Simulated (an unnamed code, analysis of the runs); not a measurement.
# Scatterers in a linear Cu chain, part 5 of 5

Which defect blocks the current most, and in which spin?

unnamed code; DFT PBE, plane waves, PAW; relaxation of a chain's period (the session's first sound run).

So far, conductance of the junction (G₀): step 5 (the open system, 15 atoms) 0.633; step 7 (transmission between the leads, 13 atoms) 1.05.

## Step 10: Transmission between the leads, 13 atoms (run 2)

This step: DFT PBE, plane waves, PAW; transmission of a junction in a chain (unnamed code).

The transmission is computed for this geometry in the same way.

Input file input.yaml:

```yaml
crystal:
  lattice:
    - [7.5, 0.0, 0.0]
    - [0.0, 7.5, 0.0]
    - [0.0, 0.0, 29.7889504673]
  atoms:
    - { symbol: Cu, position: [0.5, 0.5, 0.0] }
    - { symbol: Cu, position: [0.5, 0.5, 0.077294924] }
    - { symbol: Cu, position: [0.5, 0.5, 0.154589847] }
    - { symbol: Cu, position: [0.5, 0.5, 0.231884771] }
    - { symbol: Cu, position: [0.5, 0.5, 0.3068616821] }
    - { symbol: Li, position: [0.5, 0.5, 0.3836410287] }
    - { symbol: Cu, position: [0.5, 0.5, 0.4611037316] }
    - { symbol: Cu, position: [0.5, 0.5, 0.5366359002] }
    - { symbol: Li, position: [0.5, 0.5, 0.6141493534] }
    - { symbol: Cu, position: [0.5, 0.5, 0.690820305] }
    - { symbol: Cu, position: [0.5, 0.5, 0.768115229] }
    - { symbol: Cu, position: [0.5, 0.5, 0.845410153] }
    - { symbol: Cu, position: [0.5, 0.5, 0.922705076] }
kpoints:
  mp_grid: { grid: [1, 1, 5] }
scf:
  occupations: { method: fermi_dirac, width: 0.05 }
hamiltonian:
  xc: pbe
output:
  transmission:
    e_range: [-2, 2]
    de: 0.035
    kmesh: [1, 1]
    reduced_basis: true
    leads: [[12, 0]]
  dos: { projected: true, e_range: [-4, 3] }
  write_potential: true
  write_density: true
  volumetric_format: npy
```

Command:

```bash
> dft run input.yaml --threads 4 --pin off --max-ram 8192MiB --backend cpu --events-out ev --progress --plain --runs-dir out
```

Numbers of over 12 decimals in the logs are rounded to 6 here.

What it wrote:

```text
[...]
Crystal: 13 atoms, lattice volume = 1675.628 Å³
Basis set: ecut = 420 eV, 32787 PW (Γ)
Bands: 129, of which v1, the nominal top of the filled ones, is band 108 counted from 1 (107 counted from 0)
Symmetry: 8 space group operations
[...]
k-points: 3 of 5 (time reversal used)
[...]
SCF iter   1: F=—  HF=-73263.099669 eV  |F-HF|=—  |Δ(HF+E_count)|=         —  Δρ=2.75e-3  dr2=1.40e0  ethr=1.77e-3  ⟨swp⟩=7.3  Hψ=1589  notcnv=0  defer=12
[...]
SCF iter  18: F=-73263.069905 eV  HF=-73263.069905 eV  |F-HF|=5.01e-8  |Δ(HF+E_count)|=   1.12e-8  Δρ=1.79e-6  dr2=7.57e-8  ethr=4.65e-11  ⟨swp⟩=11.0  Hψ=1515  notcnv=0
SCF 1 converged in 18 iterations: F = -73263.069905 eV  dr2 = 7.57e-8
[...]
transmission: 37 of 222 steps passed
transmission: 74 of 222 steps passed
[...]
transmission: 222 of 222 steps passed
[...]
SCF converged after 18 iterations
Free energy (F): -73263.069905 eV
[...]
Internal energy: -73262.932565 eV  (E = F + TS)
E sigma→0 (E₀):  -73263.001235 eV
Entropy (-TS):   -0.137340 eV (-10.565 meV/atom)
Fermi energy:    -3.092977 eV
[...]
--- Band table (eV) ---
  k-point 0: bands = [... 104 lower, -3.2623, -3.2226, -3.2226, -3.1951, -2.8173, -2.1894, -1.1512, -0.6524, ... 17 higher]
  k-point 1: bands = [... 104 lower, -3.2625, -3.2227, -3.2227, -3.1572, -2.8557, -2.1582, -1.2148, -0.5552, ... 17 higher]
  k-point 2: bands = [... 104 lower, -3.2626, -3.2228, -3.2228, -3.0781, -2.9383, -2.1078, -1.3003, -0.4211, ... 17 higher]
--- Transmission ---
  basis      : 497 plane waves across, 37 finite elements along
  points     : 1, standing for a mesh of 1 x 1
[...]
filled         : 101.1 meV over the level at which it is neutral
    channels       : 1.000000e0 a spin
[...]
junction   : crystal 0 to crystal 0, -0.45 to 27.03 Å
    transmission   : 9.526358e-1 a spin
[...]
conductance    : 1.1534e14 S/m² at 300 K (1.1533e14 on every other energy)
[...]
resistance     : 1.4876e-3 Ω µm² beyond half of each lead's own
```

The job ended after 90 s (4 threads of Arm Neoverse V1, shared host; peak memory 2.8 GiB).

Numbers from this step:

```yaml
energy_at_zero_smearing: -73263.0012 eV
transmission_at_the_energy_nearest_the_fermi_level_one_spin: 0.9526
step_of_the_lead_s_hamiltonian: 90.4 meV
conductance_of_the_junction: 0.8374 G₀
```

Table of transmission, one spin by energy, zero at the Fermi level:

```
energy (eV)  transmission, one spin
     -2.000                  1.9e-7
     -1.895                  4.2e-7
     -1.790                  9.4e-7
     -1.685                  5.3e-5
     -1.615                 0.00119
     -1.510                  5.8e-4
     -1.405                  1.3e-4
     -1.300                  1.6e-4
     -1.195                 0.00112
     -1.125                   0.595
     -1.090                   0.166
     -0.985                  0.0896
     -0.915                  0.0404
     -0.810                  0.0193
     -0.705                   0.121
     -0.600                 0.00897
     -0.495                  0.0172
     -0.390                  0.0352
     -0.285                  0.0798
     -0.215                   0.132
     -0.110                   0.365
     -0.005                   0.953
      0.030                   0.975
      0.100                   0.537
      0.205                   0.189
      0.310                  0.0926
      0.415                  0.0572
      0.485                  0.0454
      0.590                  0.0353
      0.695                  0.0300
      0.800                  0.0272
      0.905                  0.0261
      1.010                  0.0261
      1.115                  0.0271
      1.185                  0.0283
      1.290                  0.0309
      1.395                  0.0347
      1.500                  0.0399
      1.605                  0.0472
      1.710                  0.0572
      1.815                  0.0713
      1.885                  0.0838
```

The open channels of the lead, one spin by energy, zero at the Fermi level:

energy (eV), open channels of the lead, one spin and a bar from the least value:
```
   -2.000       1.00 
   -1.790       1.00 
   -1.615       3.00 ############
   -1.405       3.00 ############
   -1.195       3.00 ############
   -0.985       4.00 ##################
   -0.810       6.00 ##############################
   -0.600       6.00 ##############################
   -0.390       4.00 ##################
   -0.215       4.00 ##################
   -0.005       1.00 
    0.205       1.00 
    0.415       1.00 
    0.590       1.00 
    0.800       1.00 
    1.010       1.00 
    1.185       1.00 
    1.395       1.00 
    1.605       1.00 
    1.815       1.00
```

Projected DOS an atom over height of the atomic layer and energy from the Fermi level. Layers: Cu Cu Cu Cu Cu Li Cu Cu Li Cu Cu Cu Cu (hydrogen named only where alone); broadened by a Gaussian of 0.15 eV, since few k-points sample the long cell.

Values in states/eV, 22 rows by 13 columns, each cell a mean:
```
 0.0  0.0  0.0  0.0  0.0  0.0  0.0  0.0  0.0  0.0  0.0  0.0  0.0
 0.5  0.1  0.1  0.5  0.1  0.1  0.1  0.1  0.1  0.1  0.5  0.1  0.1
 0.8  0.2  0.2  0.7  0.2  0.2  0.1  0.1  0.2  0.2  0.7  0.2  0.2
 0.1  0.1  0.0  0.1  0.1  0.0  0.1  0.1  0.0  0.1  0.1  0.0  0.1
 0.0  0.4  0.1  0.3  0.3  0.1  0.4  0.4  0.1  0.3  0.3  0.1  0.4
 0.9  1.4  1.0  0.9  0.6  0.5  1.0  1.0  0.5  0.6  0.9  1.0  1.4
 3.8  3.4  5.2  3.3  1.3  0.6  0.9  0.9  0.6  1.2  3.4  5.3  3.4
 8.6  4.4  9.9  6.5  3.6  0.3  1.6  1.6  0.3  3.7  6.8  9.9  4.4
11.2  8.8  8.9  9.4  9.3  0.2 10.5 10.6  0.2 10.7 10.1  8.9  8.9
 6.3 10.7  6.0  8.7 12.2  0.2 12.8 12.8  0.3 12.6  8.7  6.1 10.6
 3.4  4.1  4.0  3.7  6.0  0.3  6.1  6.1  0.3  5.7  3.2  3.7  4.1
 2.9  3.7  2.9  2.2  3.9  0.1  3.2  3.2  0.1  4.6  3.3  2.8  3.4
 3.2  3.2  2.7  4.1  3.8  0.0  4.6  4.6  0.0  2.6  3.3  3.0  3.3
 0.9  1.3  1.1  1.6  1.3  0.0  1.0  1.0  0.0  0.6  0.8  0.9  1.4
 0.1  0.9  0.5  0.2  0.8  0.0  0.0  0.0  0.0  0.9  0.3  0.4  1.0
 0.3  0.4  0.2  0.3  0.5  0.0  0.5  0.5  0.0  0.5  0.4  0.1  0.4
 0.9  0.5  0.0  0.7  0.7  0.1  2.2  2.2  0.1  0.7  0.9  0.2  0.3
 0.4  0.4  0.5  0.9  0.6  0.1  1.1  1.1  0.1  0.5  0.9  0.7  0.5
 0.7  0.8  1.1  1.2  0.6  0.0  0.1  0.1  0.0  0.4  0.9  1.1  1.0
 0.6  0.6  0.5  0.4  0.2  0.0  0.0  0.0  0.0  0.1  0.3  0.4  0.5
 0.0  0.0  0.0  0.0  0.0  0.0  0.0  0.0  0.0  0.0  0.0  0.0  0.0
 0.0  0.0  0.0  0.0  0.0  0.0  0.0  0.0  0.0  0.0  0.0  0.0  0.0
```
Columns: height of the atomic layer (Å) from 0 to 27.5; rows upwards: energy from the Fermi level (eV) from -3.98 to 1.47.

The conductance is 0.837 G₀, with 1 channel a spin open in the lead. The lead's Hamiltonian steps by 90.4 meV, which the program calls too much for a lead. The largest term of the program's error estimate is 91 %.

## Step 11: Landauer integrals, 13 atoms

This step: Landauer integrals over the computed T(E), interpolated linearly between its energies (analysis of the runs above).

Numbers from this step:

* conductance at 300 K, interpolated from T(E): 0.8273 G₀
* thermopower at 300 K: -10.88 μV/K
* Lorenz number over L0: 0.7052

T(E) held rigid; rough near sharp steps of T(E). Table of conductance at 300 K by shift of the leads' level:

```
shift of the leads' level (eV)  conductance at 300 K (G₀)
                         -1.60                    0.00706
                         -1.20                     0.0505
                         -1.05                      0.194
                         -0.90                     0.0416
                         -0.80                     0.0294
                         -0.65                     0.0266
                         -0.50                     0.0178
                         -0.35                     0.0516
                         -0.20                      0.177
                         -0.05                      0.663
                          0.10                      0.565
                          0.20                      0.224
                          0.35                     0.0795
                          0.50                     0.0445
                          0.65                     0.0322
                          0.80                     0.0274
                          0.95                     0.0261
                          1.10                     0.0270
                          1.20                     0.0287
                          1.35                     0.0330
                          1.50                     0.0402
                          1.65                     0.0514
```

T(E) held rigid; rough near sharp steps of T(E). Thermopower at 300 K against shift of the leads' level:

shift of the leads' level (eV), thermopower at 300 K (μV/K) and a bar from the least value:
```
    -1.60        -56 #####################
    -1.25       -388 
    -1.20       -239 #########
    -1.10          6 #########################
    -1.05         50 ############################
    -0.95         82 ##############################
    -0.85         33 ###########################
    -0.80        -43 ######################
    -0.70         35 ###########################
    -0.60         61 #############################
    -0.55        -24 #######################
    -0.45        -52 #####################
    -0.40        -55 #####################
    -0.30        -60 #####################
    -0.20        -69 ####################
    -0.15        -69 ####################
    -0.05        -43 ######################
     0.05         26 ##########################
     0.10         55 ############################
     0.20         68 #############################
     0.25         59 #############################
     0.35         39 ###########################
     0.45         26 ##########################
     0.50         21 ##########################
     0.60         14 ##########################
     0.70          9 #########################
     0.75          7 #########################
     0.85          3 #########################
     0.90          2 #########################
     1.00         -1 #########################
     1.10         -3 #########################
     1.15         -4 ########################
     1.25         -6 ########################
     1.35         -8 ########################
     1.40         -9 ########################
     1.50        -11 ########################
     1.55        -12 ########################
     1.65        -13 ########################
```

The two levels move by half the bias each and T(E) is held rigid. The current from the zero-bias T(E) by bias:

```
bias (V)  current from the zero-bias T(E) (μA)
   0.000                                     0
   0.100                                  6.12
   0.200                                  10.9
   0.300                                  14.0
   0.400                                  16.0
   0.500                                  17.3
   0.600                                  18.1
   0.700                                  18.7
   0.800                                  19.2
   0.900                                  19.5
   1.000                                  19.8
   1.100                                  20.0
   1.200                                  20.2
   1.300                                  20.4
   1.400                                  20.7
   1.500                                  21.0
   1.600                                  21.2
   1.700                                  21.4
   1.800                                  21.7
   1.900                                  22.0
   2.000                                  22.5
```

The thermopower is -10.9 μV/K. The Lorenz ratio is 0.71, where the Wiedemann-Franz law gives 1. Moving the level by up to 0.1 eV either way gives -62 to 55 μV/K.

## Step 12: A varied input

This step: DFT PBE, plane waves, PAW; transmission of a junction in a chain; changed: output.transmission.e_range = [-80, 80], output.transmission.de = 5, scf.max_iter = 50 (unnamed code).

System of this step: linear Cu chain, HH set into the chain. The cell holds 15 atoms: 13 Cu and 2 H. Its edges and angles: a = 7.500 Å, b = 7.500 Å, c = 31.425 Å, α = 90.0°, β = 90.0°, γ = 90.0°. Regions: held atoms, 7 atoms (7 Cu); free atoms, 8 atoms (6 Cu and 2 H). Vacuum lies along a and b. The structure's axis is c.

The input of the transmission run (HH set into the chain) is made doubtful on purpose. The ELF is not written this time.

Input file input.yaml:

```yaml
crystal:
  lattice:
    - [7.5, 0.0, 0.0]
    - [0.0, 7.5, 0.0]
    - [0.0, 0.0, 31.4247504673]
  atoms:
    - { symbol: Cu, position: [0.5, 0.5, 0.0] }
    - { symbol: Cu, position: [0.5, 0.5, 0.073271374] }
    - { symbol: Cu, position: [0.5, 0.5, 0.146542748] }
    - { symbol: Cu, position: [0.5, 0.5, 0.219814123] }
    - { symbol: Cu, position: [0.5, 0.5, 0.2913320795] }
    - { symbol: Cu, position: [0.5, 0.5, 0.3636538132] }
    - { symbol: Cu, position: [0.5, 0.5, 0.4351855452] }
    - { symbol: Cu, position: [0.5, 0.5, 0.5647931691] }
    - { symbol: Cu, position: [0.5, 0.5, 0.6363301712] }
    - { symbol: Cu, position: [0.5, 0.5, 0.7086621131] }
    - { symbol: Cu, position: [0.5, 0.5, 0.780185877] }
    - { symbol: Cu, position: [0.5, 0.5, 0.853457252] }
    - { symbol: Cu, position: [0.5, 0.5, 0.926728626] }
    - { symbol: H, position: [0.5, 0.5, 0.4864500682] }
    - { symbol: H, position: [0.5, 0.5, 0.5135233364] }
kpoints:
  mp_grid: { grid: [1, 1, 4] }
scf:
  occupations: { method: fermi_dirac, width: 0.05 }
  max_iter: 50
hamiltonian:
  xc: pbe
output:
  transmission:
    e_range: [-80, 80]
    de: 5
    kmesh: [1, 1]
    reduced_basis: true
    leads: [[12, 0]]
  dos: { projected: true, e_range: [-4, 3] }
  write_potential: true
  write_density: true
  volumetric_format: npy
```

What it wrote:

```text
Error: inconsistent input (output.transmission.e_range, basis.ecutwfc): energies over 52 eV from the Fermi level are not served at this cutoff: ask for nearer ones, or raise it
```

Wall time 0.04 s (4 threads); peak memory 0.066 GiB.

The program refused the input before any cycle.

The program's message: “Error: inconsistent input (output.transmission.e_range, basis.ecutwfc): energies over 52 eV from the Fermi level are not served at this cutoff: ask for nearer ones, or raise it”

The change that led to it: output.transmission.e_range = [-80, 80] and output.transmission.de = 5.

## Step 13: Summary of results

```
conductance of the perfect wire                     : 1.10 G₀
conductance, HH set into the chain                  : 0.633 G₀
thermopower, HH set into the chain                  : 1.23 μV/K
conductance, one atom moved sideways, not relaxed   : 1.05 G₀
thermopower, one atom moved sideways, not relaxed   : 18.0 μV/K
conductance, two Cu replaced by Li, 3 periods apart : 0.837 G₀ (one error term of 91 %, so a rough value at best)
thermopower, two Cu replaced by Li, 3 periods apart : -10.9 μV/K (rough, as the conductance is)
```

In words: The lowest conductance comes with HH set into the chain (0.633 G₀) and the highest with one atom moved sideways, not relaxed (1.05 G₀). With HH set into the chain, 53 % of the conductance of that run's own lead (1.20 G₀) is left, but 57 % of the perfect wire's own run (1.10 G₀): the two leads differ, so the share is not well defined. With one atom moved sideways, not relaxed, 96 % of the conductance of that run's own lead (1.09 G₀) is left, so it scatters little at the Fermi level. With two Cu replaced by Li, 3 periods apart, 83 % of the conductance of that run's own lead (1.01 G₀) is left, but 76 % of the perfect wire's own run (1.10 G₀): the two leads differ, so the share is not well defined. Transport is coherent and elastic here: the atoms are frozen, so scattering by vibrations plays no part. The free region is short: held atoms still bear up to 0.4 eV/Å after a relaxation, and in that cell it isn't centred on the defect. In 2 runs the program finds the step of the lead's Hamiltonian too large, so longer leads may change the transmission. One term of the program's error estimate for a conductance, of a junction or of the perfect wire, reaches 91 % in this session. A cell with an odd number of electrons ran without spin; a level of the scatterer near the Fermi level could split if spin were allowed. Conductances of a perfect chain off the multiples of half a G0 come from band edges within the thermal window; the square box also splits pairs of bands that an isolated chain keeps degenerate, which moves such edges. The lead's cell of one atom keeps the chain straight and evenly spaced; a zigzag or dimerised form may lie lower.

[Logs are printed without paths, hosts, clocks, repeated set-up lines and the standing remarks that a program may print on its own settings, such as how far it seeks lower states.]

[Hosts, paths, dates, database ids (printed as entryN), source tags and the programs' standing remarks are cut or masked in the printed files.]
